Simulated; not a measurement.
# What other settings do to the phonons of HfSi (model cell, started as wurtzite), part 2 of 2

Wanted: the effect of changed and faulty phonon settings on HfSi (model cell, started as wurtzite).

DFT PBEsol, scalar-relativistic, plane waves, PAW.

So far, highest frequency on the path or at a solved wavevector (cm⁻¹): step 3 (the dispersion) 391.

The structure was built from a prototype and need not be the compound's stable phase.

### 4. Test: a typed displacement of 0.3 Å

The change under test: a typed displacement of 0.3 Å. A short step drowns in force noise and a long one picks up anharmonic terms. Against the base run the input also has finite displacements, to which this key belongs, in place of linear response, in the unit cell and a cap on SCF iterations.

Contents of input.yaml:

```yaml
crystal:
  lattice:
    - [4.5453468299, 0.0, 0.0]
    - [-2.2726734149, 3.9363858237, 0.0]
    - [0.0, 0.0, 5.1942624612]
  atoms:
    - { symbol: Hf, position: [0.3333333333, 0.6666666667, -0.0625] }
    - { symbol: Hf, position: [0.6666666667, 0.3333333333, 0.4375] }
    - { symbol: Si, position: [0.3333333333, 0.6666666667, 0.4375] }
    - { symbol: Si, position: [0.6666666667, 0.3333333333, 0.9375] }
kpoints:
  mp_grid: { grid: [10, 10, 8] }
hamiltonian:
  xc: pbesol
scf:
  occupations: { method: methfessel_paxton, width: 0.15 }
  max_iter: 60
output:
  eigenvalues: true
phonons:
  method: fd
  supercell: [1, 1, 1]
  amplitude: 0.3
```

On the command line:

```sh
> dft run input.yaml --threads 4 --pin off --max-ram 7168MiB --backend cpu --events-out ev --progress --plain --runs-dir out
```

Numbers of over 12 decimals in the logs are rounded to 6 here.

Log:

```text
Engine: dft, aarch64-unknown-linux-gnu
Pseudopotentials: kind: paw
Pseudopotential: Hf, paw, valence charge 26, recommended cutoff 420 eV (normal), Hf.paw
Pseudopotential: Si, paw, valence charge 4, recommended cutoff 420 eV (normal), Si.paw
Functional definition: PBEsol
  exchange = pbesol_x
  correlation = pbesol_c
Crystal: 4 atoms, lattice volume = 92.937 Å³
Basis set: ecut = 420 eV, 1823 PW (Γ), exchange–correlation on 64×64×72 points (8 copies of the dense FFT grid, shifted against one another)
Bands: 36, of which v1, the nominal top of the filled ones, is band 30 counted from 1 (29 counted from 0)
Symmetry: 24 space group operations
k-points: 70 of 800
Non-local potential: Hf, projectors of the file, l = 0: 3, l = 1: 2, l = 2: 2, l = 3: 3
Non-local potential: Si, projectors of the file, l = 0: 2, l = 1: 2, l = 2: 2
PAW form: soft (Blöchl's): semilocal exchange-correlation on the pseudo side does not see the compensation charge
PAW frozen core: Hf, regenerated for the run's functional, and the local potential with it (the file was generated under x = pbe(κ = 0.804, μ = 0.219515), c = pbe(β = 0.066725))
PAW frozen core: Si, regenerated for the run's functional, and the local potential with it (the file was generated under x = pbe(κ = 0.804, μ = 0.219515), c = pbe(β = 0.066725))
PAW one-centre angular grid: Hf, 590 points (default); XC on 64 Gauss nodes
PAW one-centre angular grid: Si, 110 points (default); XC on 64 Gauss nodes
Initial density: superposition of atomic densities (neutral atoms: chi_scale 0, normalization atom), corrected by the library's trained network
Initial wavefunctions: pseudopotential atomic-orbital guess
Functional: x = pbesol(κ = 0.804, μ = 0.123457), c = pbesol(β = 0.046)
SCF iter   1: F=—  HF=-32439.571848 eV  |F-HF|=—  |Δ(HF+E_count)|=         —  Δρ=4.79e-3  dr2=2.62e-2  ethr=1.77e-3  ⟨swp⟩=5.2  Hψ=8887  notcnv=0
preconditioner: auto → Kerker (q_TF=auto, 2.536 Å⁻¹)  [metal: Δε(μ)=0.088 eV  Ē_g=11.051 eV  σ=0.150 eV  W_gap=0.43  n_scr=22 (ndim 8)  ℏωp=25.5 eV  f_vac=0.062  D(μ)=0.46/eV (n_scr^D=0)]
SCF iter   2: F=—  HF=-32439.566770 eV  |F-HF|=—  |Δ(HF+E_count)|=   5.08e-3  S|Δr|=    0.00e0  Δρ=2.92e-3  dr2=1.02e-2  ethr=4.36e-5  ⟨swp⟩=2.0  Hψ=3274  notcnv=0
SCF iter   3: F=—  HF=-32439.563902 eV  |F-HF|=—  |Δ(HF+E_count)|=   2.87e-3  S|Δr|=    0.00e0  Δρ=4.84e-4  dr2=3.74e-4  ethr=1.71e-5  ⟨swp⟩=2.0  Hψ=2978  notcnv=0  defer=1
SCF iter   4: F=—  HF=-32439.563703 eV  |F-HF|=—  |Δ(HF+E_count)|=   1.99e-4  S|Δr|=    0.00e0  Δρ=3.13e-4  dr2=1.51e-4  ethr=6.24e-7  ⟨swp⟩=2.0  Hψ=4524  notcnv=0  defer=1
SCF iter   5: F=—  HF=-32439.563707 eV  |F-HF|=—  |Δ(HF+E_count)|=   4.54e-6  S|Δr|=    0.00e0  Δρ=1.18e-4  dr2=3.38e-5  ethr=2.52e-7  ⟨swp⟩=2.0  Hψ=3960  notcnv=0  defer=1
SCF iter   6: F=—  HF=-32439.563714 eV  |F-HF|=—  |Δ(HF+E_count)|=   6.22e-6  S|Δr|=    0.00e0  Δρ=3.86e-5  dr2=2.94e-6  ethr=5.64e-8  ⟨swp⟩=2.0  Hψ=3052  notcnv=0  defer=1
SCF iter   7: F=—  HF=-32439.563709 eV  |F-HF|=—  |Δ(HF+E_count)|=   4.99e-6  S|Δr|=    0.00e0  Δρ=1.04e-5  dr2=1.64e-7  ethr=4.90e-9  ⟨swp⟩=2.0  Hψ=2984  notcnv=0  defer=1
SCF iter   8: F=—  HF=-32439.563709 eV  |F-HF|=—  |Δ(HF+E_count)|=   4.86e-8  S|Δr|=    0.00e0  Δρ=2.46e-6  dr2=7.44e-9  ethr=2.74e-10  ⟨swp⟩=2.0  Hψ=3965  notcnv=0  defer=1
SCF iter   9: F=—  HF=-32439.563709 eV  |F-HF|=—  |Δ(HF+E_count)|=   2.04e-9  S|Δr|=    0.00e0  Δρ=1.01e-6  dr2=1.22e-9  ethr=1.67e-12  ⟨swp⟩=8.5  Hψ=10339  notcnv=0
SCF iter  10: F=-32439.563709 eV  HF=-32439.563709 eV  |F-HF|=7.28e-12  |Δ(HF+E_count)|=  2.40e-10  S|Δr|=    0.00e0  Δρ=2.34e-7  dr2=4.46e-11  ethr=1.67e-12  ⟨swp⟩=4.0  Hψ=8583  notcnv=0
SCF 1 converged in 10 iterations: F = -32439.563709 eV  dr2 = 4.46e-11
[...]
Symmetry: 2 space group operations
k-points: 260 of 800 (time reversal used)
[...]
SCF 2 converged in 13 iterations: F = -32439.114438 eV  dr2 = 2.69e-11
[...]
Symmetry: 6 space group operations
k-points: 94 of 800 (time reversal used)
[...]
SCF 3 converged in 13 iterations: F = -32438.935662 eV  dr2 = 6.60e-12
[...]
SCF 4 converged in 12 iterations: F = -32438.935662 eV  dr2 = 3.78e-11
```

Wall time 60 s (4 threads of Arm Neoverse V1, shared host); peak memory 0.9 GiB.

The run was cut off at the time limit after its SCF cycle had converged; no result of it is taken.

The program's message: “Warning: RAYON”

The fault put into the input: a displacement far too long.

### 5. Test: a typed displacement of 0.03 Å

The change under test: a typed displacement of 0.03 Å. A short step drowns in force noise and a long one picks up anharmonic terms. Against the base run the input also has finite displacements, to which this key belongs, in place of linear response, in the unit cell.

input.yaml: that of step 4 with these lines changed.

```diff
@@ -16,3 +16,2 @@
   occupations: { method: methfessel_paxton, width: 0.15 }
-  max_iter: 60
 output:
@@ -22,2 +21,2 @@
   supercell: [1, 1, 1]
-  amplitude: 0.3
+  amplitude: 0.03
```

Log:

```text
Engine: dft, aarch64-unknown-linux-gnu
Pseudopotentials: kind: paw
Pseudopotential: Hf, paw, valence charge 26, recommended cutoff 420 eV (normal), Hf.paw
Pseudopotential: Si, paw, valence charge 4, recommended cutoff 420 eV (normal), Si.paw
Functional definition: PBEsol
  exchange = pbesol_x
  correlation = pbesol_c
Crystal: 4 atoms, lattice volume = 92.937 Å³
Basis set: ecut = 420 eV, 1823 PW (Γ), exchange–correlation on 64×64×72 points (8 copies of the dense FFT grid, shifted against one another)
Bands: 36, of which v1, the nominal top of the filled ones, is band 30 counted from 1 (29 counted from 0)
Symmetry: 24 space group operations
k-points: 70 of 800
Non-local potential: Hf, projectors of the file, l = 0: 3, l = 1: 2, l = 2: 2, l = 3: 3
Non-local potential: Si, projectors of the file, l = 0: 2, l = 1: 2, l = 2: 2
PAW form: soft (Blöchl's): semilocal exchange-correlation on the pseudo side does not see the compensation charge
PAW frozen core: Hf, regenerated for the run's functional, and the local potential with it (the file was generated under x = pbe(κ = 0.804, μ = 0.219515), c = pbe(β = 0.066725))
PAW frozen core: Si, regenerated for the run's functional, and the local potential with it (the file was generated under x = pbe(κ = 0.804, μ = 0.219515), c = pbe(β = 0.066725))
PAW one-centre angular grid: Hf, 590 points (default); XC on 64 Gauss nodes
PAW one-centre angular grid: Si, 110 points (default); XC on 64 Gauss nodes
Initial density: superposition of atomic densities (neutral atoms: chi_scale 0, normalization atom), corrected by the library's trained network
Initial wavefunctions: pseudopotential atomic-orbital guess
Functional: x = pbesol(κ = 0.804, μ = 0.123457), c = pbesol(β = 0.046)
SCF iter   1: F=—  HF=-32439.571848 eV  |F-HF|=—  |Δ(HF+E_count)|=         —  Δρ=4.79e-3  dr2=2.62e-2  ethr=1.77e-3  ⟨swp⟩=5.2  Hψ=8887  notcnv=0
preconditioner: auto → Kerker (q_TF=auto, 2.536 Å⁻¹)  [metal: Δε(μ)=0.088 eV  Ē_g=11.051 eV  σ=0.150 eV  W_gap=0.43  n_scr=22 (ndim 8)  ℏωp=25.5 eV  f_vac=0.062  D(μ)=0.46/eV (n_scr^D=0)]
SCF iter   2: F=—  HF=-32439.566770 eV  |F-HF|=—  |Δ(HF+E_count)|=   5.08e-3  S|Δr|=    0.00e0  Δρ=2.92e-3  dr2=1.02e-2  ethr=4.36e-5  ⟨swp⟩=2.0  Hψ=3274  notcnv=0
SCF iter   3: F=—  HF=-32439.563902 eV  |F-HF|=—  |Δ(HF+E_count)|=   2.87e-3  S|Δr|=    0.00e0  Δρ=4.84e-4  dr2=3.74e-4  ethr=1.71e-5  ⟨swp⟩=2.0  Hψ=2978  notcnv=0  defer=1
SCF iter   4: F=—  HF=-32439.563703 eV  |F-HF|=—  |Δ(HF+E_count)|=   1.99e-4  S|Δr|=    0.00e0  Δρ=3.13e-4  dr2=1.51e-4  ethr=6.24e-7  ⟨swp⟩=2.0  Hψ=4524  notcnv=0  defer=1
SCF iter   5: F=—  HF=-32439.563707 eV  |F-HF|=—  |Δ(HF+E_count)|=   4.54e-6  S|Δr|=    0.00e0  Δρ=1.18e-4  dr2=3.38e-5  ethr=2.52e-7  ⟨swp⟩=2.0  Hψ=3960  notcnv=0  defer=1
SCF iter   6: F=—  HF=-32439.563714 eV  |F-HF|=—  |Δ(HF+E_count)|=   6.22e-6  S|Δr|=    0.00e0  Δρ=3.86e-5  dr2=2.94e-6  ethr=5.64e-8  ⟨swp⟩=2.0  Hψ=3052  notcnv=0  defer=1
SCF iter   7: F=—  HF=-32439.563709 eV  |F-HF|=—  |Δ(HF+E_count)|=   4.99e-6  S|Δr|=    0.00e0  Δρ=1.04e-5  dr2=1.64e-7  ethr=4.90e-9  ⟨swp⟩=2.0  Hψ=2984  notcnv=0  defer=1
SCF iter   8: F=—  HF=-32439.563709 eV  |F-HF|=—  |Δ(HF+E_count)|=   4.86e-8  S|Δr|=    0.00e0  Δρ=2.46e-6  dr2=7.44e-9  ethr=2.74e-10  ⟨swp⟩=2.0  Hψ=3965  notcnv=0  defer=1
SCF iter   9: F=—  HF=-32439.563709 eV  |F-HF|=—  |Δ(HF+E_count)|=   2.04e-9  S|Δr|=    0.00e0  Δρ=1.01e-6  dr2=1.22e-9  ethr=1.67e-12  ⟨swp⟩=8.5  Hψ=10339  notcnv=0
SCF iter  10: F=-32439.563709 eV  HF=-32439.563709 eV  |F-HF|=7.28e-12  |Δ(HF+E_count)|=  2.40e-10  S|Δr|=    0.00e0  Δρ=2.34e-7  dr2=4.46e-11  ethr=1.67e-12  ⟨swp⟩=4.0  Hψ=8583  notcnv=0
SCF 1 converged in 10 iterations: F = -32439.563709 eV  dr2 = 4.46e-11
[...]
Symmetry: 2 space group operations
k-points: 260 of 800 (time reversal used)
[...]
SCF 2 converged in 10 iterations: F = -32439.559442 eV  dr2 = 1.92e-11
[...]
Symmetry: 6 space group operations
k-points: 94 of 800 (time reversal used)
[...]
SCF 3 converged in 10 iterations: F = -32439.558052 eV  dr2 = 3.47e-11
[...]
SCF 4 converged in 9 iterations: F = -32439.558052 eV  dr2 = 1.85e-11
[...]
```

It took 60 s on 4 threads; peak memory 0.91 GiB.

The run was cut off at its time limit.

The program's message: “Warning: RAYON”

### 6. Results

| Item | Value |
| --- | --- |
| highest optical mode at the zone centre (no LO-TO term), base | 391 cm⁻¹ |
| lowest optical zone-centre mode, base | 80.3 cm⁻¹ |

In words: With a typed displacement of 0.3 Å the run was stopped at its time limit after 60 s, which says nothing on the setting. With a typed displacement of 0.03 Å the run was stopped at its time limit after 60 s, which says nothing on the setting. The relaxed cell left the space group of the starting entry, even within 0.1 Å, so it may not be the phase that the entry, or a measurement on it, describes. With no gap, or one that is small against the smearing, the frequencies hang on the k mesh and the smearing, most of all near Kohn anomalies. Spin-orbit coupling is left out, which can matter for the heavy elements here. The starting cell was built on a prototype and not taken from a measurement, so the phase need not exist. These are harmonic frequencies at zero temperature: anharmonic shifts, linewidths and thermal expansion are left out.

[Logs are printed without paths, hosts, clocks, repeated set-up lines and the standing remarks that a program may print on its own settings, such as how far it seeks lower states.]

[Hosts, paths, dates, database ids (printed as entryN), source tags and the programs' standing remarks are cut or masked in the printed files.]
